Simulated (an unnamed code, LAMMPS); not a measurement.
# How settings change the result for regrown after partial melting: SiC with 20 % Si on C sites, (100) (192 atoms), part 2 of 3

Aim: see how far forces, energy and pressure of regrown after partial melting: SiC with 20 % Si on C sites, (100) (192 atoms) move when the settings change, and what each change costs. A setting counts as converged where the r.m.s. difference of forces stays under 1 % of the r.m.s. force.

unnamed code; Kohn-Sham DFT, PBE, PAW (set soft_2), plane waves.

The cell: 115 Si and 77 C. The network of bonds at the start is that of the classical potential that made the cell.

So far. Step 4 (Support functions high): Forces differ from the reference by 0.19 meV/Å r.m.s., 0.038 % of their size, well within a tolerance of 1 %; the energy by -1.5 meV/atom. It took 7.3 min and 18 cycles; the reference's time can't be set against it, since the two runs asked for unlike analyses.

## Step 5: Γ point alone

Γ alone is the cheapest sampling; it is sound only if the cell is large enough.

This step: Kohn-Sham DFT, PBE, PAW (set soft_2), plane waves (unnamed code).

File input.yaml:

```yaml
crystal:
  lattice:
    - [8.72, 0.0, 0.0]
    - [0.0, 8.72, 0.0]
    - [0.0, 0.0, 28.79818]
  atoms:
    [... the 192 atom lines of step 3 ...]
kpoints:
  mp_grid: { grid: [1, 1, 1] }
hamiltonian:
  xc: pbe
scf:
  occupations: { method: fermi_dirac, width: 0.05 }
output:
  forces: true
  stress: true
  populations: true
  dos:
    method: { smearing: { sigma: 0.1 } }
    de: 0.1
    projected:
      site_lists:
        C: [C]
        Si: [Si]
        crystal: [0, 1, 2, 3, 4, 5, 6, 7, 8, 9, 10, 11, 12, 13, 14, 15, 16, 17, 18, 19, 20, 21, 22, 23, 24, 25, 26, 27, 28, 29, 30, 31, 32, 33, 34, 35, 36, 37, 38, 39, 40, 41, 42, 43, 44, 45, 46, 47, 48, 49, 50, 51, 52, 53, 54, 55, 56, 57, 58, 59, 60, 61, 62, 63]
  eigenvalues: true
```

Launch:

```bash
$ dft run input.yaml --threads 8 --pin off --max-ram 15872MiB --backend cpu --events-out ev --progress --plain --runs-dir out
```

Numbers of over 12 decimals in the logs are rounded to 6 here.

The program printed:

```text
[...]
Crystal: 192 atoms, lattice volume = 2189.768 Å³
Basis set: ecut = 420 eV, 42849 PW (Γ), exchange–correlation on 120×120×400 points (8 copies of the dense FFT grid, shifted against one another)
Bands: 576, of which v1, the nominal top of the filled ones, is band 384 counted from 1 (383 counted from 0)
Symmetry: 1 space group operations
[...]
k-points: 1
[...]
SCF iter   1: F=—  HF=-92406.235112 eV  |F-HF|=—  |Δ(HF+E_count)|=         —  Δρ=5.13e-3  dr2=3.79e0  ethr=1.77e-3  ⟨swp⟩=5.0  Hψ=2439  notcnv=0  defer=164
[...]
SCF iter  12: F=-92405.950015 eV  HF=-92405.950015 eV  |F-HF|=4.78e-8  |Δ(HF+E_count)|=   1.28e-8  Δρ=4.05e-7  dr2=5.01e-8  ethr=1.30e-11  ⟨swp⟩=17.0  Hψ=3274  notcnv=0
SCF 1 converged in 12 iterations: F = -92405.950015 eV  dr2 = 5.01e-8
[...]
SCF converged after 12 iterations
Free energy (F): -92405.950015 eV
[...]
Internal energy: -92405.600671 eV  (E = F + TS)
E sigma→0 (E₀):  -92405.775343 eV
Entropy (-TS):   -0.349344 eV (-1.820 meV/atom)
Fermi energy:    10.331038 eV
[...]
--- Forces (eV/Å), atoms counted from 1 ---
  atom   1  Si     0.79401571     0.74454426     0.03957099
  atom   2  C     -0.73905927    -0.16446593     0.33714049
  atom   3  Si     0.10879941    -0.28098957    -0.08277808
  atom   4  C      0.17901125    -0.47316039     0.30719001
  atom   5  Si    -0.63884315    -0.57824757    -0.28543951
  atom   6  C     -0.73094209    -0.48622428    -0.25223953
  atom   7  Si    -0.96075700    -0.38071247     0.27006129
  atom   8  Si     0.00282982     0.31510083    -0.41822332
  atom   9  Si    -0.03969109     0.25086877    -0.41733904
  atom  10  C      0.32922027     0.57542698    -0.89211277
  atom  11  Si    -0.18290188     0.30548870     0.16337864
  atom  12  C      0.41906383     0.46252911     0.09506809
  atom  13  Si    -0.23445349    -0.13895478     0.28673046
  atom  14  C     -0.27320860     0.62354503     0.20360795
[...]
atom 191  Si    -0.02419793     0.04369836    -0.81077395
  atom 192  C     -0.77114935     0.90469900     0.52471583
  max |Σ_I F_I| component: 2.19e-5 eV/Å
--- Stress (GPa, compression-positive) ---
       17.101470      -0.220257      -0.592329
       -0.220257      17.298392       0.050552
       -0.592329       0.050552      -2.721277
  P = ⅓ Tr σ = 10.5595 GPa (105.595 kbar)
--- Band table (eV) ---
[...]
--- Löwdin populations: 192 sites ---
  site symbol       q [e]
     0     Si      2.9872
     1      C      4.9433
     2     Si      2.9746
[...]
191      C      4.9403
  spilling = 0.010971 (of n_electrons = 768.000000)
```

Elapsed: 39 s, on 8 threads of Arm Neoverse V1, shared host; peak memory 3.3 GiB.

Forces differ from the reference by 118 meV/Å r.m.s., 23 % of their size, far over a tolerance of 1 %; the energy by +28 meV/atom and the pressure by -0.26 GPa. The setting is coarser than the default on purpose.

## Step 6: Functional LDA

LDA has no gradient correction and tends to overbind.

This step: Kohn-Sham DFT, LDA, PAW (set soft_2), plane waves (unnamed code).

input.yaml, as its differences from that of step 5:

```diff
@@ -8,5 +8,5 @@
 kpoints:
-  mp_grid: { grid: [1, 1, 1] }
+  mp_grid: { grid: [2, 2, 1] }
 hamiltonian:
-  xc: pbe
+  xc: lda
 scf:
@@ -18,3 +18,3 @@
   dos:
-    method: { smearing: { sigma: 0.1 } }
+    method: { smearing: { sigma: 0.15 } }
     de: 0.1
```

The program printed:

```text
[...]
Crystal: 192 atoms, lattice volume = 2189.768 Å³
Basis set: ecut = 420 eV, 42849 PW (Γ)
Bands: 576, of which v1, the nominal top of the filled ones, is band 384 counted from 1 (383 counted from 0)
Symmetry: 1 space group operations
[...]
k-points: 4
[...]
SCF iter   1: F=—  HF=-88691.623587 eV  |F-HF|=—  |Δ(HF+E_count)|=         —  Δρ=7.70e-3  dr2=2.01e0  ethr=1.77e-3  ⟨swp⟩=6.0  Hψ=10701  notcnv=0  defer=350
[...]
SCF iter  13: F=—  HF=-88691.065986 eV  |F-HF|=—  |Δ(HF+E_count)|=   2.89e-7  Δρ=1.60e-6  dr2=1.01e-6  ethr=6.71e-10  ⟨swp⟩=1.0  Hψ=1621  notcnv=0  defer=683
SCF iter  14: F=-88691.065986 eV  HF=-88691.065986 eV  |F-HF|=7.70e-8  |Δ(HF+E_count)|=   5.69e-8  Δρ=7.92e-7  dr2=8.24e-8  ethr=1.30e-11  ⟨swp⟩=13.0  Hψ=13890  notcnv=0
SCF 1 converged in 14 iterations: F = -88691.065986 eV  dr2 = 8.24e-8
[...]
SCF converged after 14 iterations
Free energy (F): -88691.065986 eV
[...]
Internal energy: -88690.936486 eV  (E = F + TS)
E sigma→0 (E₀):  -88691.001236 eV
Entropy (-TS):   -0.129500 eV (-0.674 meV/atom)
Fermi energy:    10.218153 eV
[...]
Σ components = -88691.065986   (vs F -88691.065986, Δ=0.00e0)
--- Forces (eV/Å), atoms counted from 1 ---
  atom   1  Si     0.71591682     0.71984537     0.24621082
  atom   2  C     -0.75632318    -0.13356709     0.23613802
  atom   3  Si     0.09496537    -0.33399302    -0.08234991
  atom   4  C      0.11684027    -0.35453178     0.35271189
[...]
atom 192  C     -0.76455684     0.89569314     0.55927584
  max |Σ_I F_I| component: 8.73e-5 eV/Å
--- Stress (GPa, compression-positive) ---
       10.892502      -0.125426      -0.516523
       -0.125426      11.067831       0.059250
       -0.516523       0.059250     -10.595033
  P = ⅓ Tr σ = 3.7884 GPa (37.884 kbar)
--- Band table (eV) ---
[...]
--- Löwdin populations: 192 sites ---
  site symbol       q [e]
     0     Si      3.0088
     1      C      4.9120
     2     Si      2.9917
[...]
191      C      4.9123
  spilling = 0.010617 (of n_electrons = 768.000000)
```

Elapsed: 4.3 min, on 8 threads; peak memory 12 GiB; 33 min of CPU time.

Forces differ from the reference by 27 meV/Å r.m.s., 5.4 % of their size; the pressure by -7.0 GPa.

## Step 7: Support functions medium

The cell is solved in localised support functions. The level medium gives here a grid of 48×48×144 points and a radius of 3.52 Å.

This step: Kohn-Sham DFT, PBE, PAW (set soft_2), localised support functions (medium) (unnamed code).

input.yaml, the sections that differ from step 6:

```yaml
hamiltonian:
  xc: pbe
scf:
  occupations: { method: fermi_dirac, width: 0.05 }
  eigensolver: { kind: { support_functions: { accuracy: medium } } }
  mixing: { beta: 0.2 }
  max_iter: 150
output:
  forces: true
  stress: true
  eigenvalues: true
# crystal, kpoints: as in step 6
```

The program printed:

```text
[...]
Crystal: 192 atoms, lattice volume = 2189.768 Å³
Basis set: ecut = 420 eV, 42849 PW (Γ), exchange–correlation on 128×128×400 points (8 copies of the dense FFT grid, shifted against one another)
Bands: 461, of which v1, the nominal top of the filled ones, is band 384 counted from 1 (383 counted from 0)
Symmetry: 1 space group operations
k-points: 4
[...]
Eigensolver: Support functions (medium, 48×48×144 points, laid for a spacing of at most 0.228497 Å, radius 3.523096 Å, 2 species' potentials softened for the grid, 2 wholly corrected for its errors in the mean over positions, 2 with the egg-box correction, energy correction by stochastic trace)
[...]
SCF iter   1: F=—  HF=-92456.011226 eV  |F-HF|=—  |Δ(HF+E_count)|=         —  Δρ=1.13e-1  dr2=3.75e2  ethr=1.00e-1
[...]
SCF iter  15: F=—  HF=-92411.634288 eV  |F-HF|=—  |Δ(HF+E_count)|=   1.78e-3  Δρ=2.28e-5  dr2=2.24e-5  ethr=4.24e-9  κ⁻¹=1.7e-5(r=7)
SCF iter  16: F=-92411.635845 eV  HF=-92411.635845 eV  |F-HF|=3.04e-7  |Δ(HF+E_count)|=   1.56e-3  Δρ=7.24e-6  dr2=1.23e-6  ethr=2.92e-9
SCF 1 converged in 16 iterations: F = -92411.678611 eV  dr2 = 1.23e-6
[...]
SCF converged after 16 iterations
[...]
Free energy (F): -92411.678611 eV
[...]
Internal energy: -92411.557022 eV  (E = F + TS)
E sigma→0 (E₀):  -92411.617816 eV
Entropy (-TS):   -0.121589 eV (-0.633 meV/atom)
Fermi energy:    10.453460 eV
[...]
Σ components = -92411.678611   (vs F -92411.678611, Δ=0.00e0)
--- Forces (eV/Å), atoms counted from 1 ---
  atom   1  Si     0.72289423     0.71957412     0.23897766
  atom   2  C     -0.76814920    -0.17650776     0.26087716
  atom   3  Si     0.06489459    -0.29515841    -0.07730279
  atom   4  C      0.10035538    -0.41821017     0.32838934
[...]
atom 192  C     -0.72591264     0.93804516     0.54292707
  max |Σ_I F_I| component: 1.19e-2 eV/Å
--- Stress (GPa, compression-positive) ---
       17.842172      -0.129627      -0.526681
       -0.129627      18.021847       0.060824
       -0.526681       0.060823      -3.416910
  P = ⅓ Tr σ = 10.8157 GPa (108.157 kbar)
--- Band table (eV) ---
[...]
```

Run time: 3.9 min. Hardware: 8 threads; peak memory 4.3 GiB; 30 min of CPU time.

Keys that differ from the reference: support_functions.accuracy = "medium", scf.max_iter = 150 and scf.mixing.beta = 0.2.

Forces differ from the reference by 0.26 meV/Å r.m.s., 0.053 % of their size, well within a tolerance of 1 %; the energy by -1.5 meV/atom.

## Step 8: With scf.eigensolver.kind = "davidson"

Changed here: scf.eigensolver.kind = "davidson".

This step: Kohn-Sham DFT, PBE, PAW (set soft_2), plane waves (unnamed code).

input.yaml, the sections that differ from step 7:

```yaml
scf:
  occupations: { method: fermi_dirac, width: 0.05 }
  eigensolver: { kind: davidson }
output:
  forces: true
  stress: true
  populations: true
  dos:
    method: { smearing: { sigma: 0.08 } }
    de: 0.1
    projected:
      site_lists:
        C: [C]
        Si: [Si]
        crystal: [0, 1, 2, 3, 4, 5, 6, 7, 8, 9, 10, 11, 12, 13, 14, 15, 16, 17, 18, 19, 20, 21, 22, 23, 24, 25, 26, 27, 28, 29, 30, 31, 32, 33, 34, 35, 36, 37, 38, 39, 40, 41, 42, 43, 44, 45, 46, 47, 48, 49, 50, 51, 52, 53, 54, 55, 56, 57, 58, 59, 60, 61, 62, 63]
  eigenvalues: true
# crystal, kpoints, hamiltonian: as in step 7
```

The program printed:

```text
[...]
Crystal: 192 atoms, lattice volume = 2189.768 Å³
Basis set: ecut = 420 eV, 42849 PW (Γ), exchange–correlation on 120×120×400 points (8 copies of the dense FFT grid, shifted against one another)
Bands: 576, of which v1, the nominal top of the filled ones, is band 384 counted from 1 (383 counted from 0)
Symmetry: 1 space group operations
[...]
k-points: 4
[...]
SCF iter   1: F=—  HF=-92411.651230 eV  |F-HF|=—  |Δ(HF+E_count)|=         —  Δρ=4.95e-3  dr2=1.30e0  ethr=1.77e-3  ⟨swp⟩=13.0  Hψ=13605  notcnv=0
[...]
SCF iter  13: F=—  HF=-92411.396851 eV  |F-HF|=—  |Δ(HF+E_count)|=   1.95e-9  Δρ=7.56e-7  dr2=1.84e-7  ethr=1.93e-10  ⟨swp⟩=4.5  Hψ=4163  notcnv=0  defer=3
SCF iter  14: F=-92411.396851 eV  HF=-92411.396851 eV  |F-HF|=1.95e-8  |Δ(HF+E_count)|=  8.73e-11  Δρ=3.68e-7  dr2=2.18e-8  ethr=2.40e-11  ⟨swp⟩=4.8  Hψ=4347  notcnv=0  defer=9
SCF 1 converged in 14 iterations: F = -92411.396851 eV  dr2 = 2.18e-8
  Residual-converged pass: ⟨swp⟩=3.0  Hψ=3685  notcnv=0  max |occ|·‖R‖ = 6.4e-6 eV (tolerance 6.7e-6 eV)  dr2=2.18e-8  dr2_onsite=9.42e-11  max |Δocc| = 5.0e-10
[...]
SCF converged after 14 iterations
Free energy (F): -92411.396851 eV
[...]
Internal energy: -92411.275070 eV  (E = F + TS)
E sigma→0 (E₀):  -92411.335960 eV
Entropy (-TS):   -0.121781 eV (-0.634 meV/atom)
Fermi energy:    10.453534 eV
[...]
Σ components = -92411.396851   (vs F -92411.396851, Δ=0.00e0)
--- Forces (eV/Å), atoms counted from 1 ---
  atom   1  Si     0.72271834     0.71962818     0.23919128
  atom   2  C     -0.76798032    -0.17638332     0.26069850
  atom   3  Si     0.06479459    -0.29486398    -0.07713355
  atom   4  C      0.10027130    -0.41844909     0.32762647
[...]
atom 192  C     -0.72559633     0.93817668     0.54243516
  max |Σ_I F_I| component: 2.37e-5 eV/Å
--- Stress (GPa, compression-positive) ---
       17.840130      -0.129308      -0.526366
       -0.129308      18.020402       0.060742
       -0.526366       0.060742      -3.409192
  P = ⅓ Tr σ = 10.8171 GPa (108.171 kbar)
--- Band table (eV) ---
[...]
--- Löwdin populations: 192 sites ---
  site symbol       q [e]
     0     Si      2.9845
     1      C      4.9345
     2     Si      2.9645
[...]
191      C      4.9347
  spilling = 0.010759 (of n_electrons = 768.000000)
```

Run time: 7 min. Hardware: 8 threads; peak memory 12 GiB.

Forces differ from the reference by 0.009 meV/Å r.m.s., 0.0017 % of their size, well within a tolerance of 1 %. It took 7 min and 14 cycles; the reference's time can't be set against it, since the two runs asked for unlike analyses.

## Step 9: The ladder side by side

Differences are against the plane-wave reference (Kohn-Sham DFT, PBE, PAW (set soft_2), plane waves), whose r.m.s. force component is 0.502 eV/Å. Energies are set beside the reference only for runs with its functional, potentials and electron count. Times are for 8 threads of Arm Neoverse V1, shared host. The reference's time includes the DOS and grids, which some other runs skip.

| run | Δ force, r.m.s. (meV/Å) | share of r.m.s. force (%) | Δ energy (meV/atom) | Δ pressure (GPa) | cycles | time | host memory (GiB) |
| --- | --- | --- | --- | --- | --- | --- | --- |
| reference | - | - | - | - | 14 | 4.4 min | 12 |
| support functions high | 0.191 | 0.038 | -1.48 | -0.0068 | 18 | 7.3 min | 8.3 |
| Γ point alone | 118 | 23.5 | 28.4 | -0.258 | 12 | 39 s | 3.3 |
| functional LDA | 27.3 | 5.43 | - | -7.03 | 14 | 4.3 min | 12 |
| support functions medium | 0.264 | 0.0526 | -1.47 | -0.0014 | 16 | 3.9 min | 4.3 |
| scf.eigensolver.kind = "davidson" | 0.009 | 0.0017 | 0 | 0 | 14 | 7 min | 12 |

## Step 10: What the reference run shows

The comparisons rest on this run, so its electronic structure is set out here.

Length of the force by element:

| element | coordination | atoms | mean length of the force (eV/Å) | spread | least | most |
| --- | --- | --- | --- | --- | --- | --- |
| C | all | 77 | 0.836 | 0.284 | 0.105 | 1.66 |
| Si | all | 115 | 0.759 | 0.403 | 0.150 | 1.63 |

Löwdin charges by element (they lack the spilled electrons, 0.043 e an atom on average):

| element | coordination | atoms | mean charge (e) | spread | least | most |
| --- | --- | --- | --- | --- | --- | --- |
| C | all | 77 | -0.934 | 0.0186 | -0.983 | -0.896 |
| Si | all | 115 | 0.697 | 0.393 | -0.158 | 1.06 |

By region:

| region | atoms | mean length of the force (eV/Å) |
| --- | --- | --- |
| crystal | 64 | 0.862 |
| remelted part | 128 | 0.754 |

States in the cell by windows of 1 eV, zero at the Fermi level; the larger projections on atomic orbitals stand beside the total:

| from (eV) | to (eV) | total | Si p | C p | crystal | Si s | C s |
| --- | --- | --- | --- | --- | --- | --- | --- |
| -14 | -13 | 40.2 | 12.1 | 2.2 | 12.8 | 8.7 | 17.0 |
| -13 | -12 | 52.7 | 17.0 | 2.3 | 18.0 | 7.9 | 25.3 |
| -12 | -11 | 11.0 | 3.6 | 0.8 | 3.4 | 3.2 | 3.3 |
| -11 | -10 | 21.6 | 6.0 | 3.4 | 7.1 | 9.8 | 2.3 |
| -10 | -9 | 32.8 | 9.2 | 11.7 | 10.6 | 9.9 | 1.8 |
| -9 | -8 | 67.9 | 16.2 | 27.3 | 22.5 | 19.9 | 4.1 |
| -8 | -7 | 42.9 | 12.1 | 16.4 | 14.1 | 9.3 | 4.8 |
| -7 | -6 | 58.0 | 21.6 | 26.3 | 19.3 | 6.7 | 3.0 |
| -6 | -5 | 72.2 | 26.9 | 35.9 | 22.8 | 6.0 | 2.7 |
| -5 | -4 | 96.3 | 34.8 | 53.1 | 32.0 | 5.3 | 2.2 |
| -4 | -3 | 90.2 | 31.8 | 52.4 | 28.6 | 3.2 | 1.4 |
| -3 | -2 | 59.1 | 24.2 | 31.1 | 19.8 | 1.8 | 0.9 |
| -2 | -1 | 43.8 | 23.6 | 17.1 | 16.7 | 1.3 | 0.7 |
| -1 | 0 | 22.9 | 14.2 | 6.3 | 6.8 | 0.9 | 0.7 |
| 0 | 1 | 11.8 | 6.0 | 1.0 | 3.1 | 1.1 | 2.0 |
| 1 | 2 | 36.6 | 16.4 | 4.4 | 9.2 | 4.8 | 4.6 |
| 2 | 3 | 69.8 | 29.0 | 10.2 | 18.6 | 10.0 | 7.5 |
| 3 | 4 | 77.0 | 31.4 | 12.9 | 20.5 | 11.2 | 5.3 |
| 4 | 5 | 82.4 | 33.2 | 11.8 | 21.1 | 11.8 | 5.2 |

The curve was stored every 0.100 eV, coarse against its broadening of 0.08 eV, so these counts are rough.

Between -17 and -14 eV lie 57 more states.

The levels nearest the highest filled one (over half full), pooled over k-points and spins:

| level less the highest filled one (eV) | occupation |
| --- | --- |
| -0.122 | 1.84 |
| -0.0868 | 1.70 |
| -0.0761 | 1.64 |
| -0.0507 | 1.47 |
| -0.0505 | 1.47 |
| 0 | 1.00 |
| 0.0082 | 0.922 |
| 0.145 | 0.104 |
| 0.152 | 0.091 |
| 0.235 | 0.018 |
| 0.291 | 0.006 |
| 0.347 | 0.002 |

Planar average of the electrostatic potential energy along the normal, with the Fermi level as zero, after a running mean with a triangular window 4 Å wide at its base:

| height (Å) | potential energy (eV) |
| --- | --- |
| 0.0 | -8.71 |
| 0.9 | -8.68 |
| 1.6 | -8.51 |
| 2.4 | -8.41 |
| 3.3 | -8.41 |
| 4.0 | -8.43 |
| 4.9 | -8.53 |
| 5.8 | -8.67 |
| 6.5 | -8.67 |
| 7.3 | -8.68 |
| 8.2 | -8.65 |
| 9.1 | -8.51 |
| 9.8 | -8.40 |
| 10.7 | -8.40 |
| 11.5 | -8.44 |
| 12.2 | -8.51 |
| 13.1 | -8.60 |
| 14.0 | -8.54 |
| 14.7 | -8.59 |
| 15.6 | -8.90 |
| 16.4 | -8.96 |
| 17.1 | -8.80 |
| 18.0 | -8.33 |
| 18.9 | -8.12 |
| 19.6 | -8.14 |
| 20.4 | -8.64 |
| 21.3 | -8.83 |
| 22.2 | -8.80 |
| 22.9 | -8.58 |
| 23.8 | -8.51 |
| 24.6 | -8.61 |
| 25.3 | -8.78 |
| 26.2 | -8.83 |
| 27.1 | -8.82 |
| 27.8 | -8.77 |
| 28.7 | -8.73 |

Electrostatic potential energy in the ca plane at fractional y = 0.125, with atoms of C and Si within 0.2 Å of it. With pseudopotentials it is smooth inside the atoms' cores, unlike the true potential.

Ten even steps from '0' (-50 eV) to '9' (12 eV), each cell a mean:
```
99999996212799999999963488889999984247999999
99999985001699999999830169999999961005899999
99999996202799999999851389999999961015899999
99999998656899999998887899999999985347888999
99999999999999999998999999999988998889988899
98778999999999877899999999998888999999998887
84236999999998632589999999963489999999999732
61004899999998400279999999830169999999999600
72015899999998410379999999851379999999999732
86457999999998754689999999887899999999999888
99889999998899988999999998889999998889998999
99999999888899999999998888889999986346899999
99999997226999999999962378899999973003899999
99999995004999999999840069999999973003899999
99998887336999999988873489999999986336899999
99988788889999999866788899999999998888999999
99988889999999999865689999999999999999999999
86468999999999865787899999985579999999999756
72028999999999710589999999960048999999998301
82038999999999710589999999961059999999998401
97679999999999866899999998886689999999998767
99999999999998999999999987789999999999989999
99999998767899999999998887789999998888999999
```
Columns run along c (16.0 Å, from fractional 0.21 to 0.77 of the cell; values clipped at the 3rd and 97th percentile), rows up along a (8.7 Å). Atoms in or near the plane, at fractional coordinates: C at (0.24, 0.17), C at (0.32, 0.40), Si at (0.24, 0.65), Si at (0.32, 0.92), C at (0.41, 0.17), C at (0.49, 0.41), C at (0.57, 0.17), Si at (0.66, 0.42), C at (0.74, 0.17), Si at (0.41, 0.65), C at (0.49, 0.92), C at (0.57, 0.65), Si at (0.65, 0.91), C at (0.75, 0.66).

(Part 2 of 3 ends here.)

[Logs are printed without paths, hosts, clocks, repeated set-up lines and the standing remarks that a program may print on its own settings, such as how far it seeks lower states.]

[Hosts, paths, dates, database ids (printed as entryN), source tags and the programs' standing remarks are cut or masked in the printed files.]
